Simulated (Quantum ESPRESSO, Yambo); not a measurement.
SnS2 (2H monolayer), treated twice.

The cell holds 3 atoms: 1 Sn and 2 S. Its edges and angles: a = 3.617 Å, b = 3.617 Å, c = 15.000 Å, α = 90.0°, β = 90.0°, γ = 120.0°. Vacuum lies along c.

```xyz
3
Lattice="3.6174 0.0000 0.0000 -1.8087 3.1328 0.0000 0.0000 0.0000 15.0000" Properties=species:S:1:pos:R:3
Sn    0.0000    2.0885    7.5000
S     1.8087    1.0443    9.1177
S     1.8087    1.0443    5.8823
```

The structure was relaxed with PBE. The runs that relaxed it are not among those shown.

The first (Yambo, G0W0 on PBE, norm-conserving files, 9×9×1 mesh, 72 bands, screening to 74.8 eV, Godby-Needs plasmon pole) moved the gap on the mesh from 0.84 eV to 2.38 eV.

What gap does the second give (Yambo, G0W0 on PBE with spin-orbit coupling, norm-conserving files, 9×9×1 mesh, 72 bands, screening to 47.6 eV, Godby-Needs plasmon pole)?

2.38 eV, that is +0.001 eV from the first. Spin-orbit coupling splits the edge states.

In the G0W0 run levels were corrected at 2 k points alone, so a gap called «on the mesh» is the least over those, and an edge elsewhere would be missed.

A denser mesh or path gives a starting gap of 0.74 eV: the GW mesh misses a band edge, so its gaps are not the fundamental one.

Measured cost of this study's runs, whether or not they are used above (SnS2, 3 atoms, cutoff 84 Ry), all on 4 MPI ranks of Arm Neoverse V2, shared host:

| program | run | level | k-mesh | bands | screening cutoff | frequencies | wall time |
| --- | --- | --- | --- | --- | --- | --- | --- |
| Quantum ESPRESSO's pw.x | SCF | PBE | 12×12×1 | – | – | – | 26 s |
| Quantum ESPRESSO's pw.x | states at fixed density | PBE | 9×9×1 | 72 | – | – | 27 s |
| Quantum ESPRESSO's pw.x | SCF | PBE, spin-orbit | 12×12×1 | – | – | – | 2.2 min |
| Quantum ESPRESSO's pw.x | states at fixed density | PBE, spin-orbit | 9×9×1 | 144 | – | – | 2.7 min |

Each time is that of one step. Some steps read the files of earlier runs, which need not all be listed here.

[Paths, hosts, dates, memory and timing lines, banners, echoed tables and standing remarks are left out of the program output.]

[Logs are printed without paths, hosts, clocks, repeated set-up lines and the standing remarks that a program may print on its own settings, such as how far it seeks lower states.]

[Runs of the session that timed out or met a known fault of the program may be left out.]

[Hosts, paths, dates, database ids (printed as entryN), source tags and the programs' standing remarks are cut or masked in the printed files.]

[This study's Quantum ESPRESSO runs used version 7.5.]
